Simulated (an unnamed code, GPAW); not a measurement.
# 1T-PdTe2 monolayer: simulated STM images

Wanted: filled- and empty-state images of 1T-PdTe2 monolayer, with its work function.

Main program and level: GPAW 26.7.0 and the unnamed code; unnamed-code plane waves; layer without images along its normal, relaxation of atoms and in-plane cell, in the first sound run; inputs show where later runs differ.

### Step 1. Starting point

The cell holds 3 atoms: 2 Te and 1 Pd. Cell: a = 4.030 Å, b = 4.030 Å, c = 18.541 Å, α = 90.0°, β = 90.0°, γ = 120.0°. Vacuum lies along c.

### Step 2. Relaxing the atoms

The atoms are relaxed first, since the surface dipole, and with it the work function, follows the positions of the outer layers.

Input file input.yaml:

```yaml
crystal:
  lattice:
    - [4.03, 0.0, 0.0]
    - [-2.015, 3.4900823773, 0.0]
    - [0.0, 0.0, 18.5409979678]
  atoms:
    - { symbol: Te, position: [0.6666666667, 0.3333333333, 0.4314762352] }
    - { symbol: Pd, position: [0.0, 0.0, 0.5] }
    - { symbol: Te, position: [0.3333333333, 0.6666666667, 0.5685237648] }
  periodic: [true, true, false]
kpoints:
  mp_grid: { grid: [9, 9, 1] }
hamiltonian:
  xc: pbe
scf:
  occupations: { method: fermi_dirac, width: 0.05 }
relax:
  f_tol: 0.01
  max_steps: 90
  cell: {}
```

Command:

```bash
> dft run input.yaml --threads 4 --pin off --max-ram 8192MiB --backend cpu --events-out ev --progress --plain --runs-dir out
```

Numbers of over 12 decimals in the logs are rounded to 6 here.

What it wrote:

```text
Warning: crystal.periodic: the lattice vector that does not repeat stood 0.000° off the slab's normal, 18.541 Å along it as the deck builds it. The run solves the slab on a vector along the normal, 28.882 Å long, with every atom where it was (on the deck's vector they left 16.00 Å outside them, and the widest stretch free of ions among them is 1.27 Å). A fractional position that the run reports is one of the run's ce [...]
crystal.periodic: the lattice vector that does not repeat stood 0.000° off the slab's normal, 18.541 Å along it as the deck builds it. The run solves the slab on a vector along the normal, 28.882 Å long, with every atom where it was (on the deck's vector they left 16.00 Å outside them, and the widest stretch free of ions among them is 1.27 Å). A fractional position that the run reports is one of the run's cell, which [...]
Engine: dft, x86_64-unknown-linux-gnu
Pseudopotentials: kind: paw
Pseudopotential: Te, paw, valence charge 16, recommended cutoff 420 eV (normal), Te.paw
Pseudopotential: Pd, paw, valence charge 18, recommended cutoff 420 eV (normal), Pd.paw
Functional definition: PBE
  parameter kappa = 0.804
  parameter beta = 0.066725
  exchange = pbe_x(kappa = kappa, mu = beta*pi^2/3)
  correlation = pbe_c(beta = beta)
Crystal: 3 atoms, lattice volume = 406.226 Å³
Basis set: ecut = 420 eV, 7981 PW (Γ), exchange–correlation on 54×54×400 points (8 copies of the dense FFT grid, shifted against one another)
Bands: 30, of which v1, the nominal top of the filled ones, is band 25 counted from 1 (24 counted from 0)
Symmetry: 12 space group operations
Space group: P-3m1 (ITA 164), of the structure as read, at distance tolerance 7.4e-5 Å
k-points: 12 of 81
Non-local potential: Te, projectors of the file, l = 0: 2, l = 1: 2, l = 2: 2, l = 3: 2
Non-local potential: Pd, projectors of the file, l = 0: 2, l = 1: 2, l = 2: 2, l = 3: 1
PAW form: soft (Blöchl's): semilocal exchange-correlation on the pseudo side does not see the compensation charge
PAW one-centre angular grid: Te, 590 points (default); XC on 64 Gauss nodes
PAW one-centre angular grid: Pd, 590 points (default); XC on 64 Gauss nodes
Initial density: superposition of atomic densities (neutral atoms: chi_scale 0, normalization atom), corrected by the library's trained network
Initial wavefunctions: pseudopotential atomic-orbital guess
Functional: x = pbe(κ = 0.804, μ = 0.219515), c = pbe(β = 0.066725)
SCF iter   1: F=—  HF=-20933.388202 eV  |F-HF|=—  |Δ(HF+E_count)|=         —  Δρ=1.66e-3  dr2=1.61e-2  ethr=1.77e-3  ⟨swp⟩=16.2  Hψ=2693  notcnv=0
preconditioner: auto → LDOS  [insulator: Δε(μ)=0.321 eV  Ē_g=8.323 eV  σ=0.050 eV  W_gap=0.92  n_scr=58 (ndim 8)  ℏωp=8.6 eV  f_vac=0.773  D(μ)=0.26/eV (n_scr^D=2)  ε∞_Penn≈2.1  β→1.0]
SCF iter   2: F=—  HF=-20933.392241 eV  |F-HF|=—  |Δ(HF+E_count)|=   4.04e-3  Δρ=3.01e-3  dr2=5.72e-2  ethr=3.22e-5  ⟨swp⟩=4.2  Hψ=1084  notcnv=0  defer=1
SCF iter   3: F=—  HF=-20933.384126 eV  |F-HF|=—  |Δ(HF+E_count)|=   8.11e-3  Δρ=4.36e-4  dr2=9.51e-4  ethr=3.22e-5  ⟨swp⟩=2.8  Hψ=780  notcnv=0  defer=1
SCF iter   4: F=—  HF=-20933.383935 eV  |F-HF|=—  |Δ(HF+E_count)|=   1.91e-4  Δρ=9.04e-5  dr2=3.76e-5  ethr=1.90e-6  ⟨swp⟩=3.8  Hψ=733  notcnv=0  defer=1
SCF iter   5: F=—  HF=-20933.383892 eV  |F-HF|=—  |Δ(HF+E_count)|=   4.38e-5  Δρ=1.59e-5  dr2=1.31e-6  ethr=7.52e-8  ⟨swp⟩=3.7  Hψ=791  notcnv=0  defer=1
SCF iter   6: F=-20933.383893 eV  HF=-20933.383892 eV  |F-HF|=1.25e-7  |Δ(HF+E_count)|=   7.17e-7  Δρ=3.62e-6  dr2=7.19e-8  ethr=2.00e-10  ⟨swp⟩=6.0  Hψ=2140  notcnv=0
SCF 1 converged in 6 iterations: F = -20933.383893 eV  dr2 = 7.19e-8
  greatest PAW one-centre occupation: 0.999 electrons in one spin orbital (limit 2), on the Pd atom at site 1 (counted from 0), in its partial waves of l = 0
relax step   1: F+E_penalty+E_count = -20933.38389252 eV  Δ(F+E_penalty+E_count) = +0.000e0 eV  max|allowed force component| = 1.021e0 eV/Å  Δτ_max = 0.0000 Å  P = +2.634 N/m  Ω = 406.226 Å³  fix = [c, alpha, beta]  reactions: c +0.000 N/m  (6 SCF iters, dr2 threshold 1.00e-7 eV, accepted)
Crystal: 3 atoms, lattice volume = 409.334 Å³
Basis set: ecut = 420 eV, 8053 PW (Γ), exchange–correlation on 54×54×400 points (8 copies of the dense FFT grid, shifted against one another)
Initial density: handed on by an earlier stage of this run
Initial wavefunctions: those handed on with the density
iter 1 solved again at ethr=7.41e-5 eV; its pass at ethr=3.10e-3 eV (dr2=3.70e-2 eV) is discarded
SCF iter   1: F=—  HF=-20933.423288 eV  |F-HF|=—  |Δ(HF+E_count)|=         —  Δρ=4.06e-3  dr2=3.80e-2  ethr=7.41e-5  ⟨swp⟩=2.9  Hψ=2662  notcnv=0
preconditioner: auto → LDOS  [metal: Δε(μ)=0.127 eV  Ē_g=7.848 eV  σ=0.050 eV  W_gap=0.47  n_scr=58 (ndim 8)  ℏωp=8.6 eV  f_vac=0.759  D(μ)=0.82/eV (n_scr^D=4)  β→1.0]
SCF iter   2: F=—  HF=-20933.430513 eV  |F-HF|=—  |Δ(HF+E_count)|=   7.22e-3  Δρ=2.30e-3  dr2=5.27e-2  ethr=7.41e-5  ⟨swp⟩=4.1  Hψ=914  notcnv=0
SCF iter   3: F=—  HF=-20933.422484 eV  |F-HF|=—  |Δ(HF+E_count)|=   8.03e-3  Δρ=1.08e-3  dr2=9.96e-3  ethr=7.41e-5  ⟨swp⟩=4.4  Hψ=806  notcnv=0  defer=1
SCF iter   4: F=—  HF=-20933.421389 eV  |F-HF|=—  |Δ(HF+E_count)|=   1.10e-3  Δρ=2.20e-4  dr2=5.11e-4  ethr=1.99e-5  ⟨swp⟩=2.6  Hψ=587  notcnv=0  defer=1
SCF iter   5: F=—  HF=-20933.421281 eV  |F-HF|=—  |Δ(HF+E_count)|=   1.08e-4  Δρ=7.21e-5  dr2=2.88e-5  ethr=1.02e-6  ⟨swp⟩=3.1  Hψ=675  notcnv=0  defer=1
SCF iter   6: F=—  HF=-20933.421261 eV  |F-HF|=—  |Δ(HF+E_count)|=   2.08e-5  Δρ=1.30e-5  dr2=6.39e-7  ethr=5.75e-8  ⟨swp⟩=2.8  Hψ=651  notcnv=0  defer=1
SCF iter   7: F=-20933.421262 eV  HF=-20933.421262 eV  |F-HF|=6.27e-8  |Δ(HF+E_count)|=   1.11e-6  Δρ=2.92e-6  dr2=2.62e-8  ethr=6.00e-10  ⟨swp⟩=6.9  Hψ=1556  notcnv=0
SCF 2 converged in 7 iterations: F = -20933.421262 eV  dr2 = 2.62e-8
relax step   2: F+E_penalty+E_count = -20933.42126174 eV  Δ(F+E_penalty+E_count) = -3.737e-2 eV  max|allowed force component| = 6.949e-1 eV/Å  Δτ_max = 0.1949 Å  P = -2.065 N/m  Ω = 409.334 Å³  energy of the carried Pulay correction = -1.399e-4 eV  fix = [c, alpha, beta]  reactions: c -0.000 N/m  (7 SCF iters, dr2 threshold 3.00e-7 eV, accepted)
Crystal: 3 atoms, lattice volume = 406.770 Å³
iter 1 solved again at ethr=2.07e-5 eV; its pass at ethr=3.10e-3 eV (dr2=1.03e-2 eV) is discarded
SCF iter   1: F=—  HF=-20933.490888 eV  |F-HF|=—  |Δ(HF+E_count)|=         —  Δρ=1.64e-3  dr2=7.71e-3  ethr=2.07e-5  ⟨swp⟩=3.7  Hψ=2522  notcnv=0
preconditioner: auto → LDOS  [insulator: Δε(μ)=0.247 eV  Ē_g=8.030 eV  σ=0.050 eV  W_gap=0.82  n_scr=58 (ndim 8)  ℏωp=8.6 eV  f_vac=0.766  D(μ)=0.29/eV (n_scr^D=2)  ε∞_Penn≈2.2  β→1.0]
SCF iter   2: F=—  HF=-20933.492205 eV  |F-HF|=—  |Δ(HF+E_count)|=   1.32e-3  Δρ=1.37e-3  dr2=1.49e-2  ethr=1.54e-5  ⟨swp⟩=2.8  Hψ=743  notcnv=0
SCF iter   3: F=—  HF=-20933.490201 eV  |F-HF|=—  |Δ(HF+E_count)|=   2.00e-3  Δρ=4.90e-4  dr2=1.51e-3  ethr=1.54e-5  ⟨swp⟩=4.1  Hψ=882  notcnv=0
SCF iter   4: F=—  HF=-20933.490042 eV  |F-HF|=—  |Δ(HF+E_count)|=   1.59e-4  Δρ=6.33e-5  dr2=3.33e-5  ethr=3.02e-6  ⟨swp⟩=2.6  Hψ=521  notcnv=0
SCF iter   5: F=—  HF=-20933.490013 eV  |F-HF|=—  |Δ(HF+E_count)|=   2.91e-5  Δρ=3.81e-5  dr2=6.90e-6  ethr=6.65e-8  ⟨swp⟩=4.2  Hψ=902  notcnv=0
SCF iter   6: F=—  HF=-20933.490013 eV  |F-HF|=—  |Δ(HF+E_count)|=   5.72e-8  Δρ=9.06e-6  dr2=3.90e-7  ethr=1.38e-8  ⟨swp⟩=2.3  Hψ=467  notcnv=0
SCF iter   7: F=-20933.490013 eV  HF=-20933.490013 eV  |F-HF|=2.91e-9  |Δ(HF+E_count)|=   1.79e-7  Δρ=2.51e-6  dr2=2.36e-8  ethr=6.00e-10  ⟨swp⟩=6.7  Hψ=1492  notcnv=0
SCF 3 converged in 7 iterations: F = -20933.490013 eV  dr2 = 2.36e-8
relax step   3: F+E_penalty+E_count = -20933.49001308 eV  Δ(F+E_penalty+E_count) = -6.875e-2 eV  max|allowed force component| = 9.939e-2 eV/Å  Δτ_max = 0.0754 Å  P = -0.358 N/m  Ω = 406.770 Å³  energy of the carried Pulay correction = -2.458e-5 eV  fix = [c, alpha, beta]  reactions: c -0.000 N/m  (7 SCF iters, dr2 threshold 3.00e-7 eV, accepted)
[...]
relax step   4: F+E_penalty+E_count = -20933.49137856 eV  Δ(F+E_penalty+E_count) = -1.365e-3 eV  max|allowed force component| = 1.547e-2 eV/Å  Δτ_max = 0.0112 Å  P = +0.007 N/m  Ω = 405.801 Å³  energy of the carried Pulay correction = +1.924e-5 eV  fix = [c, alpha, beta]  reactions: c +0.000 N/m  (5 SCF iters, dr2 threshold 3.00e-7 eV, accepted)
[...]
relax step   5: F+E_penalty+E_count = -20933.49142574 eV  Δ(F+E_penalty+E_count) = -4.718e-5 eV  max|allowed force component| = 1.112e-3 eV/Å  Δτ_max = 0.0022 Å  P = -0.015 N/m  Ω = 405.611 Å³  energy of the carried Pulay correction = +2.785e-5 eV  fix = [c, alpha, beta]  reactions: c -0.000 N/m  (5 SCF iters, dr2 threshold 1.50e-8 eV, accepted)
Initial wavefunctions: pseudopotential atomic-orbital guess (no wavefunctions were taken with the density)
iter 1 solved again at ethr=2.75e-6 eV; its pass at ethr=3.10e-3 eV (dr2=1.37e-3 eV) is discarded
SCF iter   1: F=—  HF=-20933.491401 eV  |F-HF|=—  |Δ(HF+E_count)|=         —  Δρ=7.54e-6  dr2=1.64e-7  ethr=2.75e-6  ⟨swp⟩=5.0  Hψ=3679  notcnv=0
eigensolver tolerance schedule: the retry pair's looser diagonalisation over-reported the residual by 8407.48 of it (diagonalisation noise at an unbounded share of the residual, at the tolerance the schedule requests for it); recorded, not acted on — ethr = c·dr2/N_el stays at c = 1.0e-1
SCF iter   2: F=—  HF=-20933.491393 eV  |F-HF|=—  |Δ(HF+E_count)|=   7.55e-6  Δρ=1.66e-5  dr2=1.07e-6  ethr=3.27e-10  ⟨swp⟩=5.2  Hψ=1221  notcnv=0
SCF iter   3: F=—  HF=-20933.491393 eV  |F-HF|=—  |Δ(HF+E_count)|=   5.17e-8  Δρ=4.33e-6  dr2=4.18e-8  ethr=3.27e-10  ⟨swp⟩=2.6  Hψ=682  notcnv=0
SCF iter   4: F=—  HF=-20933.491393 eV  |F-HF|=—  |Δ(HF+E_count)|=   1.11e-9  Δρ=3.05e-6  dr2=2.41e-8  ethr=8.36e-11  ⟨swp⟩=2.2  Hψ=465  notcnv=0
SCF iter   5: F=—  HF=-20933.491393 eV  |F-HF|=—  |Δ(HF+E_count)|=   5.18e-9  Δρ=1.58e-7  dr2=1.35e-10  ethr=4.83e-11  ⟨swp⟩=3.2  Hψ=748  notcnv=0
SCF iter   6: F=—  HF=-20933.491393 eV  |F-HF|=—  |Δ(HF+E_count)|=  7.28e-12  Δρ=3.61e-7  dr2=3.25e-10  ethr=1.00e-12  ⟨swp⟩=3.2  Hψ=818  notcnv=0
SCF iter   7: F=-20933.491393 eV  HF=-20933.491393 eV  |F-HF|=4.37e-11  |Δ(HF+E_count)|=  3.64e-11  Δρ=4.74e-8  dr2=4.51e-12  ethr=1.00e-12  ⟨swp⟩=7.8  Hψ=2508  notcnv=0
SCF 6 converged in 7 iterations: F = -20933.491393 eV  dr2 = 4.51e-12
relax step   6: F+E_penalty+E_count = -20933.49139301 eV  Δ(F+E_penalty+E_count) = +3.273e-5 eV  max|allowed force component| = 1.116e-3 eV/Å  Δτ_max = 0.0000 Å  P = -0.015 N/m  Ω = 405.611 Å³  fix = [c, alpha, beta]  reactions: c -0.000 N/m  stress off target by 1.53e-2 N/m on what of the cell is left free  SCF on the basis re-selected at this cell (its energy is not comparable with the rows above)  (7 SCF iters)
basis re-selected at this cell: Δ(F+E_penalty+E_count) = +3.273e-5 eV, ΔP = -0.000 N/m vs the last step (what re-selecting the basis moved, of the pressure what is left beyond the Pulay correction that the steps carried, after the strain that the cell walked since its last selection, with what the two solves' SCF thresholds leave and, on support functions, any second-order correction that the steps lacked; it is no m [...]
SCF converged after 7 iterations
Free energy (F): -20933.491393 eV
Harris-Foulkes:  -20933.491393 eV  (|F-HF|=4.37e-11)
Internal energy: -20933.488423 eV  (E = F + TS)
E sigma→0 (E₀):  -20933.489908 eV
Entropy (-TS):   -0.002970 eV (-0.990 meV/atom)
Fermi energy:    -4.524277 eV
--- Per-component energies (eV) ---
  E_band       = -1549.666863
  E_kinetic    = 873.251786
  E_local      = -98727.528096  (includes V_loc(G=0)·N_el)
  E_nonlocal   = -404.569721
  E_hartree    = 49108.673733
  E_xc         = -416.675700
  E_vxc        = -419.085396  (∫ρ·V_xc dr)
  E_paw        = -13074.677671  (= ΣΔE_a)
  E_vpaw       = -1089.083027  (= ΣTr[D̂ρ^β])
  E_aug_tail   = -0.000166  (compensation charges beyond the density's cutoff)
  E_ewald      = 41708.037413
  E_smearing   = -0.002970  (= −TS)
  E_closure    = 0.000000  (closes the sum)
  Σ components = -20933.491393   (vs F -20933.491393, Δ=0.00e0)
--- Forces (eV/Å), atoms counted from 1 ---
  atom   1  Te     0.00000000    -0.00000000    -0.00111632
  atom   2  Pd     0.00000000    -0.00000000     0.00000000
  atom   3  Te     0.00000000     0.00000000     0.00111632
  max |Σ_I F_I| component: 1.45e-19 eV/Å
--- 2D stress c σ (N/m, compression-positive) ---
       -0.015259      -0.000000      -0.000000
       -0.000000      -0.015259      -0.000000
       -0.000000      -0.000000      -0.000000
  P = ½ c Tr σ = -0.0153 N/m
--- Relaxed structure (5 steps of the walk, 5 accepted, 1 SCFs on fresh bases) ---
  F+E_penalty+E_count = -20933.49139301 eV   max|allowed force component| = 1.116e-3 eV/Å   (the final SCF, on the basis selected at the relaxed cell)
  cell:  # Å, volume = 405.6105 Å³
    - [4.026945, 0.0, 0]
    - [-2.013472, 3.487437, 0]
    - [0, 0, 28.881996]
  atoms:
    - { symbol: Te, position: [0.666667, 0.333333, 0.273163] }
    - { symbol: Pd, position: [0, 0, 0.320978] }
    - { symbol: Te, position: [0.333333, 0.666667, 0.368794] }
```

Wall time 9.1 s (4 threads of Intel Xeon Platinum 8488C (Sapphire Rapids), shared host); peak memory 0.82 GiB.

Relaxation path:

```csv
step,energy less that of the first step (eV),largest force component (eV/Å),volume (Å³)
1,0.0000,1.0210,406.23
2,-0.0374,0.6949,409.33
3,-0.1061,0.0994,406.77
4,-0.1075,0.0155,405.80
5,-0.1075,0.0011,405.61
6*,-0.1075,0.0011,405.61
```

Relaxation steps marked * repeat the geometry before them on a plane-wave basis chosen anew for their cell, so energy and pressure can jump there.

The run keeps the 12 symmetry operations that it works with, so distortions that break them were not tested.

```csv
cell as run,before,after,change
a (Å),4.030,4.027,-0.1 %
b (Å),4.030,4.027,-0.1 %
```

The atoms that moved most (Å, along periodic axes as changes of fractional coordinates times the final cell, across vacuum about the mean position):

```csv
atom,dx,dy,dz,length
Te3,0.000,0.000,0.111,0.111
Te1,0.000,0.000,-0.111,0.111
```

The relaxed structure:

```xyz
3
Lattice="4.0269 0.0000 0.0000 -2.0135 3.4874 0.0000 0.0000 0.0000 28.8820" Properties=species:S:1:pos:R:3
Te    2.0135    1.1625    7.8895
Pd    0.0000    0.0000    9.2705
Te    0.0000    2.3250   10.6515
```

This step gave:

| Quantity | Value |
| --- | --- |
| free energy | -20933.4914 eV |
| smearing term TS | 0.002970 eV |
| gap by band count | 0.2497 eV |
| symmetry operations | 12 |

The relaxation lowered the energy of the cell by 0.108 eV.

[end of part 1 of 3]

[Logs are printed without paths, hosts, clocks, repeated set-up lines and the standing remarks that a program may print on its own settings, such as how far it seeks lower states.]

[Hosts, paths, dates, database ids (printed as entryN), source tags and the programs' standing remarks are cut or masked in the printed files.]
